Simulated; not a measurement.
## ZrPbO3 (model cell, started as cubic perovskite with Zr in the octahedra), mode at q = (-0.5, -0.5, -0.5) of 182.4i cm⁻¹, pattern of space group no. 74: energy from the parent against largest atomic shift, fitted and tested on a withheld row

System: ZrPbO3 (model cell, started as cubic perovskite with Zr in the octahedra), mode at q = (-0.5, -0.5, -0.5) of 182.4i cm⁻¹, pattern of space group no. 74, 2 Pb, 2 Zr and 6 O in the cell. Cell as run: a = 5.856, b = 5.856, c = 5.856 Å, angles 90.0, 60.0, 60.0°, 10 atoms. From the study “ZrPbO3 (model cell, started as cubic perovskite with Zr in the octahedra): following an unstable mode”.

Method: DFT PBEsol, scalar-relativistic, plane waves, PAW; PAW set soft_1. Settings shared by all rows: cutoff 420 eV. Each path keeps the symmetry of its pattern, so a lower phase may lie along a pattern not tried. The q mesh stands for a supercell only 8.3 Å across, so branches between the solved wavevectors are rough. Spin-orbit coupling is left out, which can matter for the heavy elements here. The starting cell was built on a prototype and not taken from a measurement, so the phase need not exist.

Results; the value marked ? is withheld:

| largest atomic shift (Å) | energy from the parent (meV/atom) |
| --- | --- |
| 0 | 0.00 |
| 0.04 | -0.62 |
| 0.08 | -2.46 |
| 0.14 | -7.24 |
| 0.22 | -16.38 |
| 0.32 | -29.05 |
| 0.45 | -38.54 |
| 0.6 | ? |

Q: Fit the rows given and predict the energy from the parent at largest atomic shift = 0.6 Å.

**Law.** Measured from the parent, where it is zero, the energy is expanded in even powers of the amplitude, as for a mode whose two signs are alike. In symbols, E = c2 u² + c4 u⁴ + c6 u⁶, with energy from the parent in meV/atom.

**Fit.** Least squares on 6 rows gives c2 = -390.418, c4 = 1097.91 and c6 = -542.141.

| largest atomic shift (Å) | computed | fit | computed − fit |
| --- | --- | --- | --- |
| 0.04 | -0.62 | -0.622 | 0.002 |
| 0.08 | -2.46 | -2.454 | -0.006 |
| 0.14 | -7.24 | -7.235 | -0.005 |
| 0.22 | -16.38 | -16.386 | 0.006 |
| 0.32 | -29.05 | -29.049 | -0.001 |
| 0.45 | -38.54 | -38.540 | 0.000 |

The quadratic term is negative, so the parent is unstable along this mode; the fit's minimum lies at u = 0.459 Å, 38.6 meV/atom down.

**Prediction.** At largest atomic shift = 0.6 Å the law predicts -23.555 meV/atom. The computed value is -20.68 meV/atom, 2.875 above the prediction (12.2 % of it). The row lies beyond the fitted rows, so this is an extrapolation. The miss is 680 times the rms residual of the fit, 0.004.

So the prediction fails: the law follows the fitted rows but not this one.

Measured cost of this study's runs, whether or not they are used above (PBEsol, ZrPbO3, cutoff 420 eV), all on 8 threads of Arm Neoverse V2, shared host:

| run | atoms | k-mesh | q-mesh | runs | wall time |
| --- | --- | --- | --- | --- | --- |
| SCF | 5 | 4×4×4 | – | 1 | 0.46 s |
| cell relaxation | 5 | 8×8×8 | – | 2 | 1.6 to 2.9 s each |
| DFPT phonons | 5 | 8×8×8 | – | 1 | 34 s |
| cell relaxation | 5 | 12×12×12 | – | 1 | 2.9 s |
| DFPT phonons | 5 | 12×12×12 | – | 1 | 92 s |
| DFPT phonons | 5 | 12×12×12 | 2×2×2 | 1 | 2.7 min |
| SCF | 10 | 8×8×8 | – | 24 | 1.6 to 5 s each |
| cell relaxation | 10 | 8×8×8 | – | 3 | 7.5 to 28 s each |
| DFPT phonons | 10 | 8×8×8 | – | 1 | 6.4 min |
| cell relaxation | 10 | 6×6×6 | – | 1 | 4 s |
| DFPT phonons | 10 | 6×6×6 | – | 1 | 2.4 min |

[Hosts, paths, dates, database ids (printed as entryN), source tags and the programs' standing remarks are cut or masked in the printed files.]
